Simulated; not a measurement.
# AlP(100) slab, H on both faces (72 atoms): geometry optimisation

Aim: bring AlP(100) slab, H on both faces (72 atoms) to a nearby minimum of the energy and see what moves.

Calculated with an electronic-structure code; Kohn-Sham DFT, PBE, PAW (set soft_1), plane waves.

Report form: the programs' logs are mostly left out.

**1. The starting structure**

The cell holds 72 atoms: 18 Al, 18 P and 36 H. Cell: a = 11.589 Å, b = 11.589 Å, c = 15.829 Å, α = 90.0°, β = 90.0°, γ = 90.0°. It derives from AlP (zinc-blende). Zinc-blende AlP (a = 5.463 Å), (100) slab of 4 atomic planes, 3 x 3 surface cells, H on the broken bonds of both faces, 10 Å of vacuum; displaced by a Gaussian of 0.02 Å. Regions: slab, 36 atoms (18 Al and 18 P); hydrogen, 36 atoms (36 H). Vacuum lies along c.

What the set-up can't give: Caps of real hydrogen don't mimic the fractional bonds of a polar compound, so surface states and strained caps may belong to the model. Only the Γ point is sampled, in a cell whose shortest periodic width is 12 Å.

**2. Single point at the start**

A single point comes first, to see the forces before anything moves.

The input, input.yaml:

```yaml
crystal:
  lattice:
    - [11.58877, 0.0, 0.0]
    - [0.0, 11.58877, 0.0]
    - [0.0, 0.0, 15.8293]
  atoms:
    - { symbol: Al, position: [0.26542, 0.16781, 0.45244] }
    - { symbol: P, position: [0.26796, 0.33433, 0.3706] }
    - { symbol: Al, position: [0.10083, 0.33669, 0.62662] }
    - { symbol: P, position: [0.10318, 0.16805, 0.54036] }
    - { symbol: Al, position: [0.26675, 0.5018, 0.45224] }
    - { symbol: P, position: [0.26358, 0.66847, 0.36798] }
    - { symbol: Al, position: [0.10008, 0.66671, 0.62743] }
    - { symbol: P, position: [0.09837, 0.50059, 0.53959] }
[... 60 atom lines left out ...]
    - { symbol: H, position: [0.03345, 0.0002, 0.3134] }
    - { symbol: H, position: [0.83339, 0.00029, 0.31516] }
    - { symbol: H, position: [0.87986, 0.99874, 0.68447] }
    - { symbol: H, position: [0.65606, 0.00057, 0.68447] }
kpoints:
  mp_grid: { grid: [1, 1, 1] }
hamiltonian:
  xc: pbe
  pseudopotentials: { kind: paw, paw: { folder: soft_1 } }
scf:
  occupations: { method: gaussian, width: 0.05 }
output:
  forces: true
```

The run is started by

```console
> dft run input.yaml --threads 4 --pin off --max-ram 8192MiB --backend cpu --events-out ev --progress --plain --runs-dir out
```

Wall time 12 s (4 threads of Arm Neoverse V2, shared host); peak memory 1.5 GiB; 45 s of CPU time.

The run gave:

```yaml
free_energy: -23843.0579 eV
free_energy_per_atom: -331.1536 eV/atom
scf_cycles: 25
r_m_s_force_component: 0.5191 eV/Å
longest_force: 2.258 eV/Å
fermi_energy: 0.7349 eV
```

The r.m.s. force component of 0.52 eV/Å sets the starting point.

Length of the force by element:

```
element  coordination  atoms  mean length of the force (eV/Å)  spread  least  most
     Al           all     18                            0.653   0.288  0.269  1.23
      H           all     36                            0.583   0.328  0.241  1.67
      P           all     18                             1.23   0.567  0.159  2.26
```

**3. Relaxation**

The atoms are relaxed in the fixed cell, aiming at the force tolerance of the input.

Changes to input.yaml since step 2:

```diff
@@ -16 +16,4 @@
   forces: true
+relax:
+  f_tol: 0.05
+  max_steps: 120
```

The job ended after 2.8 min (4 threads; peak memory 1.5 GiB; 11 min of CPU time).

Relaxation path (22 of 39):

```
step  energy less that of the first step (eV)  largest force component (eV/Å)
   1                                   0.0000                          2.0741
   3                                  -2.3181                          0.5211
   5                                  -4.1636                          0.7707
   6                                  -5.3513                          0.6680
   8                                  -7.5673                          0.5060
  10                                  -9.1969                          0.3425
  12                                 -10.1361                          0.1948
  14                                 -10.6328                          0.1937
  15                                 -10.7888                          0.1661
  17                                 -11.0251                          0.1772
  19                                 -11.3101                          0.2567
  21                                 -11.4669                          0.3535
  23                                 -11.5127                          0.2927
  25                                 -11.5737                          0.1731
  26                                 -11.6054                          0.3209
  28                                 -11.7004                          0.3735
  30                                 -11.7923                          0.3755
  32                                 -11.8468                          0.0931
  34                                 -11.8725                          0.0715
  35                                 -11.8785                          0.0598
  37                                 -11.8878                          0.0589
  39                                 -11.8895                          0.0379
```

The atoms that moved most (Å):

```
atom      dx      dy      dz  length
 H48  -1.198   2.424  -0.006   2.704
 H43  -0.650   2.210   0.285   2.321
 H47  -1.704   0.829   0.610   1.991
Al11  -1.391   1.312   0.377   1.949
 H40   0.393   0.059  -1.799   1.842
 H56   1.607  -0.550   0.691   1.834
 H39   1.726   0.233   0.326   1.772
 Al7  -0.810   1.320   0.449   1.613
```

The relaxation changed the energy by -165 meV/atom, and atoms moved by 1.0 Å r.m.s., 2.7 Å at most.

**4. Distances and neighbours after relaxation**

Bonds before and after, by the cutoffs listed below:

```
pair  bonds before  bonds after  mean before (Å)  mean after (Å)  spread before (Å)  spread after (Å)
H-Al            18           25            1.581           1.688              0.023             0.104
 H-P            18           18            1.414           1.423              0.040             0.007
Al-P            54           51            2.366           2.406              0.031             0.060
```

Normalised to the volume that the atoms fill. g(r), total and by pair (bins of 0.2 Å):

```
r (Å)  total   H-H  H-Al   H-P  Al-Al   Al-P   P-P
 1.40   1.65  0.00  0.00  6.60   0.00   0.00  0.00
 1.60   1.08  0.00  4.33  0.00   0.00   0.00  0.00
 1.80   0.53  0.00  2.12  0.00   0.00   0.00  0.00
 2.00   0.27  0.89  0.20  0.00   0.00   0.00  0.00
 2.20   0.49  1.95  0.00  0.00   0.00   0.00  0.00
 2.40   1.71  0.63  0.00  0.00   0.00  12.45  0.00
 2.60   0.39  1.12  0.11  0.00   0.00   0.68  0.00
 2.80   0.59  0.87  0.09  1.02   0.36   0.57  0.00
 3.00   0.72  0.43  0.65  1.66   0.32   0.00  0.33
 3.20   1.11  0.36  2.70  1.09   0.59   0.00  0.58
 3.40   0.92  0.52  1.17  1.23   2.27   0.00  0.76
 3.60   0.67  0.52  0.39  0.74   1.40   0.70  1.34
 3.80   1.16  0.73  0.56  0.71   3.51   0.81  5.47
 4.00   1.21  1.11  0.56  0.77   4.12   0.74  3.96
 4.20   0.97  0.76  1.05  0.93   1.53   0.50  2.05
 4.40   0.78  0.62  0.76  0.77   0.61   1.38  0.47
 4.60   0.70  0.81  0.35  0.42   0.29   2.17  0.29
 4.80   0.77  0.81  0.90  0.64   0.26   1.25  0.13
 5.00   0.76  0.30  1.24  1.01   0.36   0.54  0.49
 5.20   0.72  0.49  0.77  1.14   0.43   0.55  0.33
 5.40   0.51  0.28  0.54  0.90   0.21   0.31  0.40
 5.60   0.64  0.67  0.53  0.57   1.04   0.76  0.57
 5.80   0.66  0.42  0.69  0.65   0.89   1.06  0.45
 6.00   0.89  0.64  0.92  0.74   0.74   1.69  0.90
 6.20   0.72  0.68  0.73  0.64   0.47   1.12  0.54
 6.40   0.61  0.64  0.60  0.78   0.80   0.22  0.51
 6.60   0.70  0.60  0.81  0.73   0.83   0.34  1.17
 6.80   0.71  0.47  0.84  0.84   1.16   0.39  0.77
```

Bonds by pair of elements; cutoffs follow the first minimum of g(r), held within bounds set by covalent radii, and pairs that aren't listed don't count as bonded:

```
pair A-B  cutoff (Å)  bonds  mean length (Å)  spread (Å)  shortest (Å)  B about A  A about B
    H-Al         2.2     25             1.69       0.104          1.58      0.694       1.39
     H-P        1.73     18             1.42       0.007          1.42        0.5          1
    Al-P        2.68     51             2.41        0.06          2.31       2.83       2.83
```

How many atoms have how many bonded neighbours:

```
element  mean   1  2  3   4  5
     Al  4.22   0  0  0  14  4
      H  1.19  29  7  0   0  0
      P  3.83   0  0  3  15  0
```

Bond angles (no mean is given where the spread exceeds 20°):

```
  angle  count  mean (°)  spread (°)
 P-Al-P     58       109        12.2
Al-P-Al     56       107        11.2
 H-Al-P     45       103          17
 Al-P-H     34       112           7
 H-Al-H     21         -           -
```

Bond length by coordination (bonds to H left out):

```
element  coordination  atoms  mean bond length (Å)
     Al             4     14                  2.40
     Al             5      4                  2.45
      P             3      3                  2.38
      P             4     15                  2.41
```

By these cutoffs 78 % of Al atoms have 4, 81 % of H atoms have 1 and 83 % of P atoms have 4 bonded neighbours. The P-Al-P angle averages 109° with a spread of 12°.

**5. Single point at the relaxed geometry**

The electronic structure is read at the final geometry, in a run of its own.

The input, input.yaml:

```yaml
crystal:
  lattice:
    - [11.58877, 0.0, 0.0]
    - [0.0, 11.58877, 0.0]
    - [0.0, 0.0, 15.8293]
  atoms:
    - { symbol: Al, position: [0.20577, 0.09449, 0.47389] }
    - { symbol: P, position: [0.25024, 0.27303, 0.3893] }
    - { symbol: Al, position: [0.10871, 0.37807, 0.6102] }
    - { symbol: P, position: [0.05152, 0.20714, 0.52925] }
    [... 62 atom lines left out ...]
    - { symbol: H, position: [0.7872, 0.65064, 0.71616] }
    - { symbol: H, position: [0.94623, 0.68015, 0.60379] }
    - { symbol: H, position: [0.99734, 0.04367, 0.30836] }
    - { symbol: H, position: [0.81559, 0.01211, 0.30625] }
    - { symbol: H, position: [0.89709, 0.01653, 0.60694] }
    - { symbol: H, position: [0.73539, 0.01155, 0.71817] }
kpoints:
  mp_grid: { grid: [1, 1, 1] }
hamiltonian:
  xc: pbe
  pseudopotentials: { kind: paw, paw: { folder: soft_1 } }
scf:
  occupations: { method: gaussian, width: 0.05 }
output:
  forces: true
  populations: true
  dos:
    method: { smearing: { sigma: 0.1 } }
    de: 0.1
    projected:
      site_lists:
        Al: [Al]
        H: [H]
        P: [P]
        slab: [0, 1, 2, 3, 4, 5, 6, 7, 8, 9, 10, 11, 12, 13, 14, 15, 16, 17, 18, 19, 20, 21, 22, 23, 24, 25, 26, 27, 28, 29, 30, 31, 32, 33, 34, 35]
        hydrogen: [36, 37, 38, 39, 40, 41, 42, 43, 44, 45, 46, 47, 48, 49, 50, 51, 52, 53, 54, 55, 56, 57, 58, 59, 60, 61, 62, 63, 64, 65, 66, 67, 68, 69, 70, 71]
  eigenvalues: true
  write_density: true
  write_potential: true
  volumetric_format: npy
  elf: true
```

Elapsed: 11 s, on 4 threads; peak memory 1.5 GiB; 44 s of CPU time.

The program notes that the exchange-correlation potential is rough where the density is thin.

Numbers from this run:

| Quantity | Value |
| --- | --- |
| free energy | -23854.9474 eV |
| free energy per atom | -331.3187 eV/atom |
| SCF cycles | 11 |
| r.m.s. force component | 0.00959 eV/Å |
| longest force | 0.0419 eV/Å |
| Fermi energy | -0.2686 eV |
| gap (highest filled to lowest empty level) | 2.301 eV |
| spilling of the projection | 0.01249 |

Löwdin charges by element and coordination (they lack the spilled electrons, 0.031 e an atom on average):

```
element  coordination  atoms  mean charge (e)  spread   least     most
     Al           all     18            0.474  0.0768   0.377    0.625
     Al             4     14            0.456   0.077   0.377    0.625
     Al             5      4            0.539  0.0225   0.516    0.576
      H           all     36           -0.074   0.114  -0.234   0.0593
      H             1     29          -0.0398   0.100  -0.192   0.0593
      H             2      7           -0.216  0.0139  -0.234   -0.195
      P           all     18           -0.202   0.212  -0.437   0.0368
      P             3      3           -0.297   0.170  -0.417  -0.0568
      P             4     15           -0.182   0.214  -0.437   0.0368
```

By region:

```
  region  atoms  mean length of the force (eV/Å)
    slab     36                            0.014
hydrogen     36                            0.013
```

Density of states as counts of states in windows of 1 eV (from the Fermi level), total and the larger projections:

```
from (eV)  to (eV)  total  slab   P p  Al p  H s  hydrogen  Al s
      -14      -13    4.0   2.9   0.1   0.3  1.0       1.0   0.4
      -13      -12   13.0   9.5   0.3   1.4  3.4       3.4   0.6
      -12      -11    7.1   6.5   0.2   1.5  0.6       0.6   1.0
      -11      -10   11.9  11.5   0.4   3.1  0.3       0.3   1.1
      -10       -8    0.0   0.0   0.0   0.0  0.0       0.0   0.0
       -8       -7   14.3   9.0   5.5   1.0  5.1       5.1   2.0
       -7       -6   24.0  17.9  10.7   2.0  5.9       5.9   4.1
       -6       -5   17.9  13.3   8.5   2.0  4.4       4.4   2.1
       -5       -4   17.4  13.6   7.6   3.4  3.5       3.5   2.0
       -4       -3   19.6  15.8   9.4   5.3  3.5       3.5   0.7
       -3       -2   35.1  26.9  17.5   8.1  7.7       7.7   0.7
       -2       -1   15.6  12.1   9.0   2.3  3.3       3.3   0.3
       -1        0    0.0   0.0   0.0   0.0  0.0       0.0   0.0
        0        1    0.2   0.1   0.0   0.1  0.0       0.0   0.0
        1        2   22.8  16.0   4.4   6.3  3.5       3.5   3.2
        2        3   31.5  20.0   5.3   8.5  4.4       4.4   3.7
        3        4   29.9  16.5   4.3   8.6  3.4       3.4   2.1
        4        5   38.4  18.3   4.5  10.7  3.0       3.0   2.3
```

The levels nearest the highest filled one (over half full), pooled over k-points and spins:

```
level less the highest filled one (eV)  occupation
                                -0.685           2
                                -0.547           2
                                -0.404           2
                                -0.304           2
                                -0.141           2
                                     0           2
                                  2.30           0
                                  2.46           0
                                  2.53           0
                                  2.62           0
                                  2.76           0
                                  2.78           0
```

Planar average of the electrostatic potential energy along the normal, with the Fermi level as zero, after a running mean with a triangular window 4 Å wide at its base:

```
height (Å)  potential energy (eV)
       0.0                   4.24
       0.4                   4.12
       0.9                   3.99
       1.3                   3.86
       1.8                   3.73
       2.2                   3.59
       2.6                   3.41
       3.1                   3.12
       3.5                   2.61
       4.1                   1.41
       4.5                   0.15
       5.0                  -1.22
       5.4                  -2.42
       5.9                  -3.24
       6.3                  -3.64
       6.7                  -3.76
       7.2                  -3.81
       7.6                  -3.89
       8.1                  -3.98
       8.5                  -3.89
       8.9                  -3.45
       9.4                  -2.66
       9.8                  -1.61
      10.3                  -0.40
      10.7                   0.85
      11.1                   2.01
      11.6                   3.04
      12.2                   4.10
      12.6                   4.57
      13.0                   4.80
      13.5                   4.85
      13.9                   4.78
      14.4                   4.66
      14.8                   4.54
      15.2                   4.41
      15.7                   4.29
```

Electrostatic potential energy in the ca plane at fractional y = 0.651, with atoms of P and Al and H within 0.2 Å of it. With pseudopotentials it is smooth inside the atoms' cores, unlike the true potential.

Values in eV, 13 rows by 16 columns, each cell a mean:
```
  4   4   3   3   0 -18 -15   0   2  -5   1   4   5   5   4   4
  4   4   3   3   0  -6  -4   2   2  -7  -5   3   5   5   4   4
  4   4   3   3   1   1   2   3   0  -9  -8 -12   4   5   4   4
  4   4   3   3  -1 -12  -1   2   1  -9  -7   1   5   5   4   4
  4   4   3   3   1 -17 -18  -1   2  -9  -2   4   5   5   4   4
  4   4   3   3  -1 -18 -20  -1   2  -6  -8   2   5   5   4   4
  4   4   3   3  -3  -8  -2   2   1 -11 -10  -3   4   5   4   4
  4   4   3   3   1   0   1   3   2  -5  -7   0   4   5   4   4
  4   4   3   3  -8 -15 -12   1   2   3   3   4   5   5   4   4
  4   4   3   3   1 -14 -17  -2   1   3   4   5   5   5   4   4
  4   4   3   3   2  -1  -1   0   0   3   5   5   5   5   4   4
  4   4   3   3   2   2   2   2   0   2   4   4   5   5   4   4
  4   4   3   3   1  -5  -4   1   3   3   2   4   5   5   4   4
```
Columns run along c (15.8 Å; values clipped at the 3rd and 97th percentile), rows up along a (11.6 Å). Atoms in or near the plane, at fractional coordinates: P at (0.38, 0.60), Al at (0.62, 0.79), H at (0.30, 0.34), H at (0.33, 0.70), H at (0.31, 0.52), H at (0.61, 0.63), H at (0.72, 0.79).

Valence density in the ca plane at fractional y = 0.651, with atoms of P and Al and H within 0.2 Å of it. It is the smooth field of the valence electrons, not physical close to the nuclei.

Values in units of 1e-1 e/Å³, 13 rows by 16 columns, each cell a mean:
```
0.0 0.0 0.0 0.1 1.1 5.5 6.4 1.2 0.6 4.2 2.1 0.2 0.0 0.0 0.0 0.0
0.0 0.0 0.0 0.1 1.6 3.9 2.5 0.6 0.7 2.4 1.9 1.1 0.2 0.0 0.0 0.0
0.0 0.0 0.0 0.0 0.5 0.9 0.3 0.3 1.1 1.1 2.5 8.3 0.9 0.0 0.0 0.0
0.0 0.0 0.0 0.0 1.2 7.0 1.4 0.4 0.7 1.7 1.9 2.4 0.4 0.0 0.0 0.0
0.0 0.0 0.0 0.0 1.2 7.8 4.8 1.5 0.6 6.5 3.3 0.3 0.0 0.0 0.0 0.0
0.0 0.0 0.0 0.1 1.9 7.8 5.0 1.8 0.6 3.5 2.5 0.7 0.2 0.0 0.0 0.0
0.0 0.0 0.0 0.1 2.1 5.5 1.5 0.5 0.8 1.7 1.5 4.1 0.9 0.0 0.0 0.0
0.0 0.0 0.0 0.1 1.0 1.5 0.7 0.4 1.0 1.8 1.4 2.8 0.7 0.0 0.0 0.0
0.0 0.0 0.0 0.1 5.1 8.2 4.5 1.3 0.6 0.5 0.3 0.2 0.1 0.0 0.0 0.0
0.0 0.0 0.0 0.1 1.3 5.2 6.6 2.3 0.9 0.3 0.1 0.1 0.0 0.0 0.0 0.0
0.0 0.0 0.0 0.0 0.5 2.4 2.1 1.7 2.5 0.9 0.3 0.5 0.1 0.0 0.0 0.0
0.0 0.0 0.0 0.0 0.4 0.8 0.5 1.2 2.6 1.2 0.7 1.1 0.2 0.0 0.0 0.0
0.0 0.0 0.0 0.0 0.9 3.3 2.6 0.9 0.9 1.1 0.8 0.4 0.1 0.0 0.0 0.0
```
Columns run along c (15.8 Å), rows up along a (11.6 Å). Atoms in or near the plane, at fractional coordinates: P at (0.38, 0.60), Al at (0.62, 0.79), H at (0.30, 0.34), H at (0.33, 0.70), H at (0.31, 0.52), H at (0.61, 0.63), H at (0.72, 0.79).

Mean Löwdin charges: Al +0.47, H -0.07, P -0.20 e (they miss 1.2 % of the electrons, so they add up to more than the cell's charge). The largest share in the top eV of filled states is P p (57 % of the projected weight), and in the lowest eV of empty states Al p (32 % of the projected weight).

A closer look about H41, picked at random: 17 atoms, nearest first, numbered in the order of the input, with positions taken from that point.

```
atom      x      y      z  distance (Å)  bonds  Löwdin charge (e)
 H41   0.00   0.00   0.00          0.00      1               0.02
  P6   1.21   0.29   0.68          1.42      3              -0.06
 H42   1.85   0.89  -0.47          2.11      1               0.00
 H66  -1.57   1.54  -0.33          2.22      1               0.06
 P30  -2.67   1.34   0.53          3.04      4               0.02
 Al9   0.67   2.00   2.28          3.11      4               0.39
Al29  -2.47  -0.71   1.83          3.15      4               0.40
 H38  -0.26  -3.18   0.08          3.19      1               0.02
  P8  -0.59  -0.35   3.13          3.21      3              -0.42
 Al5   1.17  -1.76   2.46          3.24      4               0.41
 H62  -2.27  -2.96  -0.74          3.81      1               0.05
  P2   0.79  -3.61   0.93          3.81      4               0.00
 H45  -0.58   3.91   0.08          3.95      1               0.02
 H54   3.89   0.65  -0.28          3.95      1               0.06
 H65  -3.69   1.36  -0.46          3.96      1               0.04
 P26  -3.06  -2.55   0.37          4.00      4               0.02
 H37   1.78  -3.64  -0.09          4.05      1               0.03
```

The column of bonds counts only the pairs H-Al within 2.20 Å, H-P within 1.73 Å, Al-P within 2.68 Å; other neighbours, such as metal atoms beside each other in a compound, aren't counted, and periodic images can show an atom twice.

**6. What came out**

```
energy change in the relaxation                  : -165.1 meV/atom
r.m.s. displacement                              : 1.03 Å
largest displacement                             : 2.704 Å
free energy per atom                             : -331.3187 eV/atom
r.m.s. force component                           : 0.00959 eV/Å
gap (highest filled to lowest empty level) : 2.301 eV
wall time of the 3 DFT runs                      : 3.2 min
```

What this shows: Relaxation lowers the energy by 165 meV/atom and moves atoms by 1.0 Å r.m.s.; the r.m.s. force component goes from 0.52 to 0.0096 eV/Å. By the final cutoffs 3 of 90 bonded pairs parted and 7 joined. From the first step to the last the energy fell by 11.890 eV, and the largest move was 2.70 Å (H48). The H-Al bonds change most in mean length: from 1.581 Å (spread 0.023) to 1.688 Å (spread 0.104), and their number from 18 to 25. With the cutoffs above, 78 % of Al atoms have 4, 81 % of H atoms have 1 and 83 % of P atoms have 4 bonded neighbours. The highest filled and lowest empty levels differ by 2.30 eV at Γ alone; the mesh holds the band edges only if they fold onto it, so the gap at this level can be narrower or closed, and states at the surface or the caps may set it.

[Logs are printed without paths, hosts, clocks, repeated set-up lines and the standing remarks that a program may print on its own settings, such as how far it seeks lower states.]

[Hosts, paths, dates, database ids (printed as entryN), source tags and the programs' standing remarks are cut or masked in the printed files.]
